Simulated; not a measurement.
# What other settings do to the phonons of (NaCl)2(LiBr)2 [001] superlattice, started as rocksalt type

Aim: a phonon run on (NaCl)2(LiBr)2 [001] superlattice, started as rocksalt type at the usual settings, then tests of other inputs against it.

Program: an electronic-structure code. Level of theory: DFT PBEsol, scalar-relativistic, plane waves, PAW. Results are calculated unless marked as measured.

The structure was built from a prototype and need not be the compound's stable phase.

### 1. Starting point

The structure is tetragonal, space group P4/nmm (No. 129). Conventional cell: a = 3.901 Å, b = 3.901 Å, c = 11.004 Å, α = 90.00°, β = 90.00°, γ = 90.00°. Nearest to Br lie 5 Li at 2.70 to 2.76 Å and 1 Na at 2.85 Å. Nearest to Cl lie 1 Li at 2.64 Å and 5 Na at 2.76 to 2.81 Å. Nearest to Li lie 1 Cl at 2.64 Å and 5 Br at 2.70 to 2.76 Å. Na has 5 Cl at 2.76 to 2.81 Å and 1 Br at 2.85 Å nearest. Farther neighbours and most contacts between anions are not listed.

### 2. Modes at Γ

The cell comes from relaxations at this level that are not shown. The zone centre is the only wavevector solved here; it holds the modes that light can see, as far as symmetry allows. The response to a homogeneous field gives the Born charges and the dielectric tensor, and its change with displacement the Raman tensors.

input.yaml reads:

```yaml
crystal:
  lattice:
    - [2.7586972944, 2.7586972944, 0.0]
    - [-2.7586972944, 2.7586972944, 0.0]
    - [0.0, 0.0, 11.0035352386]
  atoms:
    - { symbol: Br, position: [0.5, 0.5, 0.5069543901] }
    - { symbol: Br, position: [0.0, 0.0, 0.7430456099] }
    - { symbol: Cl, position: [0.5, 0.5, -0.0074519042] }
    - { symbol: Cl, position: [0.0, 0.0, 0.2574519042] }
    - { symbol: Li, position: [0.0, 0.0, 0.497370208] }
    - { symbol: Li, position: [0.5, 0.5, 0.752629792] }
    - { symbol: Na, position: [0.0, 0.0, 0.0024201923] }
    - { symbol: Na, position: [0.5, 0.5, 0.2475798077] }
kpoints:
  mp_grid: { grid: [8, 8, 2] }
hamiltonian:
  xc: pbesol
scf:
  occupations: { method: fixed }
output:
  eigenvalues: true
phonons:
  method: dfpt
  dielectric: true
  rigid_motions: translations
  raman: true
```

Run with:

```bash
> dft run input.yaml --threads 4 --pin off --max-ram 14336MiB --backend cpu --events-out ev --progress --plain --runs-dir out
```

Numbers of over 12 decimals in the logs are rounded to 6 here.

What it wrote:

```text
Engine: dft, x86_64-unknown-linux-gnu
Pseudopotentials: kind: paw
Pseudopotential: Br, paw, valence charge 7, recommended cutoff 420 eV (normal), Br.paw
Pseudopotential: Cl, paw, valence charge 7, recommended cutoff 420 eV (normal), Cl.paw
Pseudopotential: Li, paw, valence charge 3, recommended cutoff 420 eV (normal), Li.paw
Pseudopotential: Na, paw, valence charge 9, recommended cutoff 420 eV (normal), Na.paw
Functional definition: PBEsol
  exchange = pbesol_x
  correlation = pbesol_c
Crystal: 8 atoms, lattice volume = 167.483 Å³
Basis set: ecut = 420 eV, 3325 PW (Γ), exchange–correlation on 60×60×160 points (8 copies of the dense FFT grid, shifted against one another)
Bands: 34, of which v1, the nominal top of the filled ones, is band 26 counted from 1 (25 counted from 0)
Symmetry: 16 space group operations
k-points: 42 of 128 (irreducible under 2 space group operations, time reversal used)
Non-local potential: Br, projectors of the file, l = 0: 2, l = 1: 2, l = 2: 2
Non-local potential: Cl, projectors of the file, l = 0: 2, l = 1: 2, l = 2: 2
Non-local potential: Li, projectors of the file, l = 0: 3, l = 1: 2, l = 2: 1
Non-local potential: Na, projectors of the file, l = 0: 3, l = 1: 2, l = 2: 1
PAW form: soft (Blöchl's): semilocal exchange-correlation on the pseudo side does not see the compensation charge
PAW frozen core: Br, regenerated for the run's functional, and the local potential with it (the file was generated under x = pbe(κ = 0.804, μ = 0.219515), c = pbe(β = 0.066725))
PAW frozen core: Cl, regenerated for the run's functional, and the local potential with it (the file was generated under x = pbe(κ = 0.804, μ = 0.219515), c = pbe(β = 0.066725))
PAW frozen core: Na, regenerated for the run's functional, and the local potential with it (the file was generated under x = pbe(κ = 0.804, μ = 0.219515), c = pbe(β = 0.066725))
PAW one-centre angular grid: Br, 110 points (default); XC on 64 Gauss nodes
PAW one-centre angular grid: Cl, 110 points (default); XC on 64 Gauss nodes
PAW one-centre angular grid: Li, 110 points (default); XC on 64 Gauss nodes
PAW one-centre angular grid: Na, 110 points (default); XC on 64 Gauss nodes
Initial density: superposition of atomic densities (neutral atoms: chi_scale 0, normalization atom), corrected by the library's trained network
Initial wavefunctions: pseudopotential atomic-orbital guess
Functional: x = pbesol(κ = 0.804, μ = 0.123457), c = pbesol(β = 0.046)
SCF iter   1: F=—  HF=-10965.689747 eV  |F-HF|=—  |Δ(HF+E_count)|=         —  Δρ=3.36e-3  dr2=3.04e-2  ethr=1.77e-3  ⟨swp⟩=5.5  Hψ=5476  notcnv=0  defer=221
preconditioner: auto → Resta (q_TF=auto, 2.245 Å⁻¹)  ε∞=2.8  [insulator: Δε(μ)=4.667 eV  Ē_g=11.981 eV  n_scr=26 (ndim 8)  ℏωp=16.2 eV  f_vac=0.001  ε∞_Penn≈2.8]
SCF iter   2: F=—  HF=-10965.679798 eV  |F-HF|=—  |Δ(HF+E_count)|=   9.95e-3  Δρ=1.23e-3  dr2=4.18e-3  ethr=5.85e-5  ⟨swp⟩=2.5  Hψ=2394  notcnv=0  defer=250
SCF iter   3: F=—  HF=-10965.678878 eV  |F-HF|=—  |Δ(HF+E_count)|=   9.20e-4  Δρ=3.90e-4  dr2=2.94e-4  ethr=8.04e-6  ⟨swp⟩=2.4  Hψ=1938  notcnv=0  defer=250
SCF iter   4: F=—  HF=-10965.678931 eV  |F-HF|=—  |Δ(HF+E_count)|=   5.29e-5  Δρ=6.92e-5  dr2=8.75e-6  ethr=5.65e-7  ⟨swp⟩=2.2  Hψ=1840  notcnv=0  defer=252
SCF iter   5: F=—  HF=-10965.678938 eV  |F-HF|=—  |Δ(HF+E_count)|=   6.32e-6  Δρ=1.45e-5  dr2=2.74e-7  ethr=1.68e-8  ⟨swp⟩=2.0  Hψ=1880  notcnv=0  defer=205
SCF iter   6: F=—  HF=-10965.678936 eV  |F-HF|=—  |Δ(HF+E_count)|=   1.54e-6  Δρ=3.13e-6  dr2=1.30e-8  ethr=5.28e-10  ⟨swp⟩=2.0  Hψ=2323  notcnv=0  defer=165
SCF iter   7: F=—  HF=-10965.678936 eV  |F-HF|=—  |Δ(HF+E_count)|=   1.01e-8  Δρ=9.63e-7  dr2=9.25e-10  ethr=2.50e-11  ⟨swp⟩=2.0  Hψ=2382  notcnv=0  defer=165
SCF iter   8: F=-10965.678936 eV  HF=-10965.678936 eV  |F-HF|=2.91e-11  |Δ(HF+E_count)|=  3.93e-10  Δρ=2.04e-7  dr2=6.97e-11  ethr=1.00e-12  ⟨swp⟩=16.1  Hψ=10748  notcnv=0
SCF 1 converged in 8 iterations: F = -10965.678936 eV  dr2 = 6.97e-11
  greatest PAW one-centre occupation: 0.999 electrons in one spin orbital (limit 2), on the Li atom at site 5 (counted from 0), in its partial waves of l = 0
DFPT response loops at Γ: preconditioner auto → Resta (q_TF=auto, 2.245 Å⁻¹)  ε∞=3.6 (no band partly filled); β = 1.00, the filter's whole step (`scf.mixing.beta` (0.50) is not read by the response loops at its default; to damp them type it under 1.00, their step now; it binds the ground state too); Broyden in place of MSR1
── the response to a field inside a basis, on 8×8×4 k-points: an SCF that follows is theirs, and a resumed run solves both again ──
Bands: 27, of which v1, the nominal top of the filled ones, is band 26 counted from 1 (25 counted from 0)
k-points: 20 of 256
Initial density: handed on by an earlier stage of this run
Initial wavefunctions: pseudopotential atomic-orbital guess (no wavefunctions were taken with the density)
Eigensolver: Dense (20 Hₖ)
SCF iter   1: F=—  HF=-10965.638705 eV  |F-HF|=—  |Δ(HF+E_count)|=         —  Δρ=1.84e-4  dr2=1.27e-5  ethr=1.00e-1
preconditioner: auto → Resta (q_TF=auto, 2.245 Å⁻¹)  ε∞=3.3  [insulator: Δε(μ)=4.910 eV  Ē_g=10.611 eV  n_scr=26 (ndim 8)  ℏωp=16.2 eV  f_vac=0.000  ε∞_Penn≈3.3]
SCF iter   2: F=—  HF=-10965.638721 eV  |F-HF|=—  |Δ(HF+E_count)|=   1.61e-5  Δρ=9.61e-5  dr2=3.68e-6  ethr=2.44e-8
SCF iter   3: F=—  HF=-10965.638728 eV  |F-HF|=—  |Δ(HF+E_count)|=   6.68e-6  Δρ=6.69e-6  dr2=4.54e-8  ethr=7.08e-9
SCF iter   4: F=—  HF=-10965.638728 eV  |F-HF|=—  |Δ(HF+E_count)|=   2.88e-8  Δρ=1.72e-6  dr2=3.53e-9  ethr=8.73e-11
SCF iter   5: F=-10965.638728 eV  HF=-10965.638728 eV  |F-HF|=8.00e-11  |Δ(HF+E_count)|=   4.97e-9  Δρ=2.13e-7  dr2=6.31e-11  ethr=6.78e-12
SCF 1 converged in 5 iterations: F = -10965.638728 eV  dr2 = 6.31e-11
  greatest PAW one-centre occupation: 0.999 electrons in one spin orbital (limit 2), on the Na atom at site 6 (counted from 0), in its partial waves of l = 0
DFPT response loops at Γ: preconditioner auto → Resta (q_TF=auto, 2.245 Å⁻¹)  ε∞=3.5 (no band partly filled); β = 1.00, the filter's whole step (`scf.mixing.beta` (0.50) is not read by the response loops at its default; to damp them type it under 1.00, their step now; it binds the ground state too); Broyden in place of MSR1
DFPT response loops at Γ: mixed as the last ones told, above
SCF converged after 8 iterations
Free energy (F): -10965.678936 eV
Harris-Foulkes:  -10965.678936 eV  (|F-HF|=2.91e-11)
Internal energy: -10965.678936 eV  (E = F + TS)
E sigma→0 (E₀):  -10965.678936 eV
Fermi energy:    2.075131 eV
--- Per-component energies (eV) ---
  E_band       = -658.572245
  E_kinetic    = 876.936756
[...]
ASR residual per site (eV/Å²): 2.79e-4 2.79e-4 3.37e-4 3.37e-4 5.48e-4 5.48e-4 2.88e-4 2.88e-4
  Γ frequencies (cm⁻¹): 0.00 0.00 0.00 56.14 56.14 61.02 61.02 78.14 78.14 103.87 107.99 144.18 150.37 150.37 153.10 153.10 161.57 181.94 188.98 188.98 192.78 192.78 238.49 244.10
  ε∞ (high-frequency dielectric tensor):
        3.038588    -0.000000     0.000000
       -0.000000     3.038588     0.000000
        0.000000     0.000000     2.977847
  ε⁰ (static dielectric tensor: ions relaxed, cell fixed):
       11.455112     0.000000    -0.000000
        0.000000    11.455112     0.000000
       -0.000000     0.000000    10.322715
  ε⁰ − ε∞ (ionic part):
        8.416524     0.000000    -0.000000
        0.000000     8.416524     0.000000
       -0.000000     0.000000     7.344868
  softest optical mode at Γ: 56.14 cm⁻¹; the repairs (sum rule, projections) moved no ω² at Γ by more than (4.74 cm⁻¹)²
  Born effective charges Z* (e; rows j = field, columns β = displacement):
    site 0:
        -1.22106    0.00000   -0.00000
        -0.00000   -1.22106    0.00000
        -0.00000   -0.00000   -0.99662
    site 1:
        -1.22106   -0.00000    0.00000
        -0.00000   -1.22106    0.00000
         0.00000   -0.00000   -0.99662
    site 2:
        -1.08923    0.00000    0.00000
         0.00000   -1.08923   -0.00000
        -0.00000   -0.00000   -1.29768
    site 3:
        -1.08923    0.00000    0.00000
        -0.00000   -1.08923    0.00000
        -0.00000   -0.00000   -1.29768
    site 4:
         1.23994   -0.00000    0.00000
         0.00000    1.23994    0.00000
         0.00000    0.00000    1.10957
    site 5:
         1.23994   -0.00000    0.00000
         0.00000    1.23994    0.00000
        -0.00000   -0.00000    1.10957
    site 6:
         1.07035   -0.00000   -0.00000
         0.00000    1.07035    0.00000
         0.00000   -0.00000    1.18473
    site 7:
         1.07035   -0.00000    0.00000
         0.00000    1.07035   -0.00000
        -0.00000   -0.00000    1.18473
  Z* charge neutrality: 1.152e-2 e pre-enforcement
  solved inside a basis spanned on kpoints, on 8×8×4 k-points: ε∞ is read to err by 9.1e-3, Z* by 1.2e-2 e (field_mesh: kpoints solves on kpoints); Z* is corrected for what the basis lacks
  Raman tensors (in the event stream and the table raman_tensors.tsv): an entry may err by 6.4e-2 Å², one of the second-order susceptibility by 2.1e-19 pm/V (basis, points and sum rule); their sum over the sites missed zero by 1.370e-16 Å² ahead of its enforcement
  optical modes at Γ without the LO–TO term, one row a degenerate level:
      ω (cm⁻¹)  modes    IR ((D/Å)²/amu)  static Raman (Å⁴/amu)  depolarisation
         56.14      2             0.4801                 0.0000               —
         61.02      2             0.0000                 0.0923           0.750
         78.14      2             0.0000                 0.0057           0.750
        103.87      1             0.0000                 0.1707           0.420
        107.99      1             1.9779                 0.0000               —
        144.18      1             0.0000                 0.0257           0.329
        150.37      2            21.3842                 0.0000               —
        153.10      2             0.0000                 0.0018           0.750
        161.57      1             9.7235                 0.0000               —
        181.94      1             0.0000                 0.0619           0.004
        188.98      2             7.9889                 0.0000               —
        192.78      2             0.0000                 0.0182           0.750
        238.49      1             0.0000                 4.8195           0.007
        244.10      1             2.0665                 0.0000               —
  optical modes at Γ + LO–TO along q̂ = [1.0000, 0.0000, 0.0000]:
      ω (cm⁻¹)  modes    IR ((D/Å)²/amu)  static Raman (Å⁴/amu)  depolarisation
         56.14      1             0.2401                 0.0000               —
         58.42      1             0.0160                 0.0000               —
         61.02      2             0.0000                 0.0923           0.750
         78.14      2             0.0000                 0.0057           0.750
        103.87      1             0.0000                 0.1707           0.420
        107.99      1             1.9779                 0.0000               —
        144.18      1             0.0000                 0.0257           0.329
        150.37      1            10.6921                 0.0000               —
        153.10      2             0.0000                 0.0018           0.750
        161.57      1             9.7235                 0.0000               —
        177.67      1             0.1556                 0.0000               —
        181.94      1             0.0000                 0.0619           0.004
        188.98      1             3.9944                 0.0000               —
        192.78      2             0.0000                 0.0182           0.750
        238.49      1             0.0000                 4.8195           0.007
        244.10      1             2.0665                 0.0000               —
        298.42      1            14.7550                 0.0000               —
  optical modes at Γ + LO–TO along q̂ = [0.0000, 1.0000, 0.0000]:
      ω (cm⁻¹)  modes    IR ((D/Å)²/amu)  static Raman (Å⁴/amu)  depolarisation
         56.14      1             0.2401                 0.0000               —
         58.42      1             0.0160                 0.0000               —
         61.02      2             0.0000                 0.0923           0.750
         78.14      2             0.0000                 0.0057           0.750
        103.87      1             0.0000                 0.1707           0.420
        107.99      1             1.9779                 0.0000               —
        144.18      1             0.0000                 0.0257           0.329
        150.37      1            10.6921                 0.0000               —
        153.10      2             0.0000                 0.0018           0.750
        161.57      1             9.7235                 0.0000               —
        177.67      1             0.1556                 0.0000               —
        181.94      1             0.0000                 0.0619           0.004
        188.98      1             3.9944                 0.0000               —
        192.78      2             0.0000                 0.0182           0.750
        238.49      1             0.0000                 4.8195           0.007
        244.10      1             2.0665                 0.0000               —
        298.42      1            14.7550                 0.0000               —
  optical modes at Γ + LO–TO along q̂ = [0.0000, 0.0000, 1.0000]:
      ω (cm⁻¹)  modes    IR ((D/Å)²/amu)  static Raman (Å⁴/amu)  depolarisation
         56.14      2             0.4801                 0.0000               —
         61.02      2             0.0000                 0.0923           0.750
         78.14      2             0.0000                 0.0057           0.750
        103.87      1             0.0000                 0.1707           0.420
        116.36      1             0.0878                 0.0000               —
        144.18      1             0.0000                 0.0257           0.329
        150.37      2            21.3842                 0.0000               —
        153.10      2             0.0000                 0.0018           0.750
        181.94      1             0.0000                 0.0619           0.004
        188.98      2             7.9889                 0.0000               —
        192.78      2             0.0000                 0.0182           0.750
        224.10      1             1.3141                 0.0000               —
        238.49      1             0.0000                 4.8195           0.007
        304.09      1            12.3659                 0.0000               —
```

It took 2.3 min on 4 threads of AMD EPYC 9R14 (Zen 4), shared host; peak memory 2.2 GiB.

This step gave:

```
gap on the k-mesh                                       : 4.587 eV
volume per atom                                         : 20.94 Å³
sum-rule residual before enforcement                    : 5.48e-4 eV/Å²
miss of the charge sum rule                             : 0.01152 e
estimated error of the dielectric tensor                : 0.009083
estimated error of the Born charges                     : 0.01156 e
point group                                             : 4/mmm
highest optical mode at the zone centre (no LO-TO term) : 244.1 cm⁻¹
lowest optical zone-centre mode                         : 56.14 cm⁻¹
mean high-frequency dielectric constant                 : 3.018
largest Born charge (third of the trace)                : 1.196 e
mean static dielectric constant                         : 11.08
top of the zone-centre spectrum with the field          : 304.1 cm⁻¹
```

Without the LO-TO term. Patterns of degenerate modes are one choice out of their space. The modes at Γ (shares of kinetic energy by element, %):

| mode | frequency (cm⁻¹) | symmetry | Br % | Cl % | Li % | Na % |
| --- | --- | --- | --- | --- | --- | --- |
| 1 | 0.0 | acoustic | 55 | 24 | 5 | 16 |
| 2 | 0.0 | acoustic | 55 | 24 | 5 | 16 |
| 3 | 0.0 | acoustic | 55 | 24 | 5 | 16 |
| 4 | 56.1 | Eu | 41 | 32 | 0 | 27 |
| 5 | 56.1 | Eu | 41 | 32 | 0 | 27 |
| 6 | 61.0 | Eg | 57 | 24 | 5 | 15 |
| 7 | 61.0 | Eg | 57 | 24 | 5 | 15 |
| 8 | 78.1 | Eg | 39 | 33 | 1 | 28 |
| 9 | 78.1 | Eg | 39 | 33 | 1 | 28 |
| 10 | 103.9 | A1g | 84 | 2 | 0 | 14 |
| 11 | 108.0 | A2u | 26 | 61 | 10 | 2 |
| 12 | 144.2 | A1g | 1 | 89 | 9 | 1 |
| 13 | 150.4 | Eu | 4 | 0 | 95 | 1 |
| 14 | 150.4 | Eu | 4 | 0 | 95 | 1 |
| 15 | 153.1 | Eg | 5 | 0 | 95 | 0 |
| 16 | 153.1 | Eg | 5 | 0 | 95 | 0 |
| 17 | 161.6 | A2u | 14 | 6 | 15 | 64 |
| 18 | 181.9 | A1g | 13 | 3 | 12 | 72 |
| 19 | 189.0 | Eu | 0 | 43 | 0 | 56 |
| 20 | 189.0 | Eu | 0 | 43 | 0 | 56 |
| 21 | 192.8 | Eg | 0 | 44 | 0 | 56 |
| 22 | 192.8 | Eg | 0 | 44 | 0 | 56 |
| 23 | 238.5 | A1g | 2 | 6 | 79 | 13 |
| 24 | 244.1 | A2u | 4 | 8 | 70 | 17 |

Displacements in mode 4 (56.1 cm⁻¹), the largest set to 1:
```
Br1 -0.16  0.66  0.00
Br2 -0.16  0.66  0.00
Cl3  0.21 -0.87  0.00
Cl4  0.21 -0.87  0.00
Li5 -0.05  0.21  0.00
Li6 -0.05  0.21  0.00
Na7  0.24 -1.00  0.00
Na8  0.24 -1.00  0.00
```

Displacements in mode 23 (238.5 cm⁻¹), the largest set to 1:
```
Br1  0.00  0.00  0.04
Br2  0.00  0.00 -0.04
Cl3  0.00  0.00 -0.12
Cl4  0.00  0.00  0.12
Li5  0.00  0.00 -1.00
Li6  0.00  0.00  1.00
Na7  0.00  0.00  0.22
Na8  0.00  0.00 -0.22
```

Before it was imposed, the acoustic sum rule was missed by 5.5e-4 eV/Å² and the charge sum rule by 0.012 e. Small misses are needed for a sound result but don't prove that mesh and cutoff are converged. The lowest optical mode is real, 56.1 cm⁻¹.

(Continued in part 2 of 2.)

[Logs are printed without paths, hosts, clocks, repeated set-up lines and the standing remarks that a program may print on its own settings, such as how far it seeks lower states.]

[Hosts, paths, dates, database ids (printed as entryN), source tags and the programs' standing remarks are cut or masked in the printed files.]
